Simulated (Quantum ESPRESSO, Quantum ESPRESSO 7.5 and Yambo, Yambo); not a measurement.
# Excitons of HfS2 (1T monolayer) on ever denser meshes

Wanted: excitons and ε₂ of HfS2 (1T monolayer), with cost.

Method: PBE and many-body steps on it, plane waves, in Quantum ESPRESSO 7.5 and Yambo 5.3.0.

## Step 1: The structure

The cell holds 3 atoms: 1 Hf and 2 S. Cell: a = 3.654 Å, b = 3.654 Å, c = 16.000 Å, α = 90.0°, β = 90.0°, γ = 120.0°. Vacuum lies along c.

Structure file:

```cif
data_structure
_symmetry_space_group_name_H-M 'P 1'
_symmetry_Int_Tables_number 1
_cell_length_a 3.6538
_cell_length_b 3.6538
_cell_length_c 16.0000
_cell_angle_alpha 90.000
_cell_angle_beta 90.000
_cell_angle_gamma 120.000
_cell_volume 184.99
loop_
_atom_site_label
_atom_site_type_symbol
_atom_site_fract_x
_atom_site_fract_y
_atom_site_fract_z
_atom_site_occupancy
Hf1 Hf 0.00000 0.00000 0.50000 1
S2 S 0.33333 0.66667 0.59018 1
S3 S 0.66667 0.33333 0.40982 1
```

The structure was relaxed with PBE. The runs that relaxed it are not among those shown. Spin-orbit coupling is left out unless a step names it.

## Step 2: Empty states on the mesh, 6×6×1 mesh, 98 bands

This step: Quantum ESPRESSO 7.5; DFT, PBE, plane waves, norm-conserving pseudopotentials.

The sums over transitions need many empty states on a uniform mesh; this step solves for them.

The input, pw.in:

```
&control
  calculation = 'nscf'
  prefix = 'x'
  outdir = 'o'
  pseudo_dir = 'pseudo'
/
&system
  ibrav = 0
  nat = 3
  ntyp = 2
  ecutwfc = 50.0
  nbnd = 98
  force_symmorphic = .true.
/
&electrons
  conv_thr = 1e-9
  electron_maxstep = 80
  diago_full_acc = .true.
  diago_thr_init = 5e-6
/
ATOMIC_SPECIES
  Hf 178.49 Hf.upf
  S 32.06 S.upf
CELL_PARAMETERS angstrom
  3.6538054901 -0.0000000000 0.0000000000
  -1.8269027450 3.1642883749 0.0000000000
  0.0000000000 0.0000000000 16.0000000000
ATOMIC_POSITIONS crystal
  Hf 0.0000000000 0.0000000000 0.5000000000
  S 0.3333333333 0.6666666667 0.5901837155
  S 0.6666666667 0.3333333333 0.4098162845
K_POINTS automatic
  6 6 1 0 0 0
```

Command:

```console
> OMP_NUM_THREADS=1 mpirun -n 8 pw.x -nk 4 -in pw.in > pw.out
```

What it wrote:

```text
Program PWSCF v.7.5 starts

     This program is part of the open-source Quantum ESPRESSO suite
     for quantum simulation of materials; please cite
         "P. Giannozzi et al., J. Phys.:Condens. Matter 21 395502 (2009);
         "P. Giannozzi et al., J. Phys.:Condens. Matter 29 465901 (2017);
         "P. Giannozzi et al., J. Chem. Phys. 152 154105 (2020);
     in publications or presentations arising from this work. More details at

     Atomic positions and unit cell read from directory:
     o/x.save/

     Message from routine setup:
[...]
32.4577  33.3245

          k = 0.0000 0.3849 0.0000 (  7434 PWs)   bands (ev):

[...]
29.1868  29.5625  30.1090  30.4147  30.4552  30.5482  30.9161  31.1458
    31.5246  31.7822  31.8222  31.9076  32.3907  32.5409  32.8383  33.1236
    33.3602  33.5171

          k = 0.0000-0.5774 0.0000 (  7462 PWs)   bands (ev):

     [... further k-points ...]

     highest occupied, lowest unoccupied level (ev):    -1.5117   -0.1655

     XML data file, pseudopotentials, collected wavefunctions

=------------------------------------------------------------------------------=
   JOB DONE.
=------------------------------------------------------------------------------=
```

Run time: 9.5 s. Hardware: 8 MPI ranks of Arm Neoverse V1, shared host; peak memory 0.64 GiB.

Numbers from this step:

* gap: 1.346 eV
* k of the valence top: 0, 0, 0
* k of the conduction bottom: 0, -0.5, 0
* least direct gap: 2.103 eV
* k points computed: 7
* lowest point of the top converged band, above the valence top: 33.53 eV

On this mesh the gap is 1.346 eV.

The density comes from a self-consistent run that is not shown.

## Step 3: Conversion and set-up

This step: Yambo 5.3.0; conversion and set-up on PBE, plane waves, norm-conserving pseudopotentials.

The states are converted to the many-body program's format and the q mesh is built.

Command:

```console
> (cd o/x.save; p2y > p2y.log; mv SAVE ../..); yambo > setup.log
```

What it wrote:

```text
 Yambo, version 5.3.0

 [02] CORE Variables Setup
 =========================

  [02.01] Unit cells
  ==================

  Cell kind             :  HCP
  Atoms in the cell     :  Hf  S
  number of Hf atoms    :  1
  number of S  atoms    :  2

  List of atomic masses
  Mass of Hf    :  178.4900
  Mass of S     :  32.06000

  List of atomic coordinates    : [cc]
  Hf1       :   0.00000   0.00000  15.11781  order 1
  S1       : -0.28224E-09   3.9864       17.845      order 2
  S2       :   3.45235   1.99321  12.39105  order 3

[...]
BZ  Q-points                                      :   36

 K/Q-points units:
 rlu = crystal or reduced units; cc = cartesian coordinates; iku = interal k-units

 Q [1]          [rlu]:  0.000000  0.000000  0.000000
 Q [2]          [rlu]: -0.14151E-18  0.16667       0.0000
 Q [3]          [rlu]: -0.28301E-18  0.33333       0.0000
 Q [4]          [rlu]:  0.42452E-18 -0.50000       0.0000
 Q [5]          [rlu]:  0.166667  0.166667  0.000000
 Q [6]          [rlu]:  0.166667  0.333333  0.000000
 Q [7]          [rlu]:  0.333333  0.333333  0.000000

  [03.01] X indexes
  =================

   [03.01.01] Sigma indexes
   ========================

 [06] Game Over & Game summary
```

## Step 4: Screening and self-energy, 6×6×1 mesh, 98 bands, screening to 108.8 eV

G0W0 replaces the xc potential by the self-energy, built once from these orbitals. Only a window of levels is corrected, while the sums run over the empty bands that the input names.

This step: G0W0 on PBE, plane waves, norm-conserving pseudopotentials.

The input, gw1.in:

```
HF_and_locXC
gw0
dyson
ppa
em1d
rim_cut
rim_w
RandQpts= 3000000
RandGvec= 100 RL
CUTGeo= "slab z"
RandGvecW= 9 RL
EXXRLvcs= 50 Ry
VXCRLvcs= 200 Ry
Chimod= "HARTREE"
% BndsRnXp
 1 | 98 |
%
NGsBlkXp= 8 Ry
% LongDrXp
 1 | 1 | 0 |
%
% GbndRnge
 1 | 98 |
%
DysSolver= "n"
ExtendOut
PPAPntXp= 27.21138 eV
% QPkrange
 1 | 1 | 11 | 14 |
 4 | 4 | 11 | 14 |
%
```

Command:

```console
> OMP_NUM_THREADS=2 mpirun -n 4 yambo -F gw1.in -J gw1 -C gw1 > gw1.log
```

What it wrote:

```text
 Yambo, version 5.3.0

 [02] CORE Variables Setup
 =========================

  [... cell, symmetries and grids as in the set-up ...]

  [02.05] Energies & Occupations
  ==============================

  [X] === General ===
  [X] Electronic Temperature                        :  0.000000  0.000000 [eV K]
  [X] Bosonic    Temperature                        :  0.000000  0.000000 [eV K]
  [X] Finite Temperature mode                       : no
  [X] El. density                                   :  0.12974E+24 [cm-3]
[...]
QP @ state[ 1 ] b range                          :  11  14
  QP @ state[ 2 ] K range                          :   4   4
  QP @ state[ 2 ] b range                          :  11  14
  GF energies kind                                 : Perdew, Burke & Ernzerhof(X)+Perdew, Burke & Ernzerhof(C)
  GF WF`s kind                                     : Perdew, Burke & Ernzerhof(X)+Perdew, Burke & Ernzerhof(C)
  Xs energies kind                                 : Perdew, Burke & Ernzerhof(X)+Perdew, Burke & Ernzerhof(C)
  Xs WF`s kind                                     : Perdew, Burke & Ernzerhof(X)+Perdew, Burke & Ernzerhof(C)

 [14] Game Over & Game summary
```

This step gave:

- G0W0 gap on the points computed: 2.996 eV
- starting gap on the mesh: 1.346 eV
- k of the valence top: 0, 0, 0
- k of the conduction bottom: 0, -0.5, 0
- least direct G0W0 gap on the computed points: 4.009 eV

The gap on the mesh goes from 1.35 eV to 3.00 eV, a correction of +1.65 eV.

The gap opens by 1.650 eV; the next steps shift the empty bands rigidly by 1.907 eV, the correction at the start's least direct gap.

## Step 5: Empty states on the mesh, 6×6×1 mesh, 34 bands

This step: Quantum ESPRESSO 7.5; DFT, PBE, plane waves, norm-conserving pseudopotentials.

pw.in: that of step 2 with these lines changed.

```diff
@@ -11,3 +11,3 @@
   ecutwfc = 50.0
-  nbnd = 98
+  nbnd = 34
   force_symmorphic = .true.
```

Command:

```console
> OMP_NUM_THREADS=1 mpirun -n 8 pw.x -nk 4 -in pw.in > pw.out
```

What it wrote:

```text
[banner, memory and clock lines left out]
Program PWSCF v.7.5 starts

     Atomic positions and unit cell read from directory:
     o/x.save/

     Message from routine setup:
     using ibrav=0 with symmetry is DISCOURAGED, use correct ibrav instead

     bravais-lattice index     =            0
     lattice parameter (alat)  =       6.9047  a.u.
     unit-cell volume          =    1248.3549 (a.u.)^3
     number of atoms/cell      =            3
     number of atomic types    =            2
     number of electrons       =        24.00
[...]
13.0609  14.8388

          k = 0.0000 0.1925 0.0000 (  7451 PWs)   bands (ev):

[...]
13.8320  14.4479

          k = 0.0000 0.3849 0.0000 (  7434 PWs)   bands (ev):

[...]
4.4238   5.1430   6.0596   6.1202   6.7617   7.4492   8.5678   9.4312
     9.5462   9.7955   9.9944  10.3679  11.0600  11.6571  11.8924  12.0198
    12.1615  13.2294

          k = 0.0000-0.5774 0.0000 (  7462 PWs)   bands (ev):

     [... further k-points ...]

     highest occupied, lowest unoccupied level (ev):    -1.5117   -0.1655

     XML data file, pseudopotentials, collected wavefunctions
```

Run time: 3.1 s. Hardware: 8 MPI ranks; peak memory 0.46 GiB.

This step gave:

- gap: 1.346 eV
- k of the valence top: 0, 0, 0
- k of the conduction bottom: 0, -0.5, 0
- least direct gap: 2.103 eV
- k points computed: 7
- lowest point of the top converged band, above the valence top: 13.54 eV

On this mesh the gap is 1.346 eV.

## Step 6: Conversion and set-up

This step: Yambo 5.3.0; conversion and set-up on PBE, plane waves, norm-conserving pseudopotentials.

Command:

```console
> (cd o/x.save; p2y > p2y.log; mv SAVE ../..); yambo > setup.log
```

What it wrote:

```text
 Yambo, version 5.3.0

 [02] CORE Variables Setup
 =========================

  [02.01] Unit cells
  ==================

  Cell kind             :  HCP
  Atoms in the cell     :  Hf  S
  number of Hf atoms    :  1
  number of S  atoms    :  2

  List of atomic masses
  Mass of Hf    :  178.4900
  Mass of S     :  32.06000

  List of atomic coordinates    : [cc]
  Hf1       :   0.00000   0.00000  15.11781  order 1
  S1       : -0.28224E-09   3.9864       17.845      order 2
  S2       :   3.45235   1.99321  12.39105  order 3

[...]
BZ  Q-points                                      :   36

 K/Q-points units:
 rlu = crystal or reduced units; cc = cartesian coordinates; iku = interal k-units

 Q [1]          [rlu]:  0.000000  0.000000  0.000000
 Q [2]          [rlu]: -0.14151E-18  0.16667       0.0000
 Q [3]          [rlu]: -0.28301E-18  0.33333       0.0000
 Q [4]          [rlu]:  0.42452E-18 -0.50000       0.0000
 Q [5]          [rlu]:  0.166667  0.166667  0.000000
 Q [6]          [rlu]:  0.166667  0.333333  0.000000
 Q [7]          [rlu]:  0.333333  0.333333  0.000000

  [03.01] X indexes
  =================

   [03.01.01] Sigma indexes
   ========================

 [06] Game Over & Game summary
```

(Part 1 of 5 ends here.)

[Paths, hosts, dates, memory and timing lines, banners, echoed tables and standing remarks are left out of the program output.]

[Logs are printed without paths, hosts, clocks, repeated set-up lines and the standing remarks that a program may print on its own settings, such as how far it seeks lower states.]

[Runs of the session that timed out or met a known fault of the program may be left out.]

[Hosts, paths, dates, database ids (printed as entryN), source tags and the programs' standing remarks are cut or masked in the printed files.]
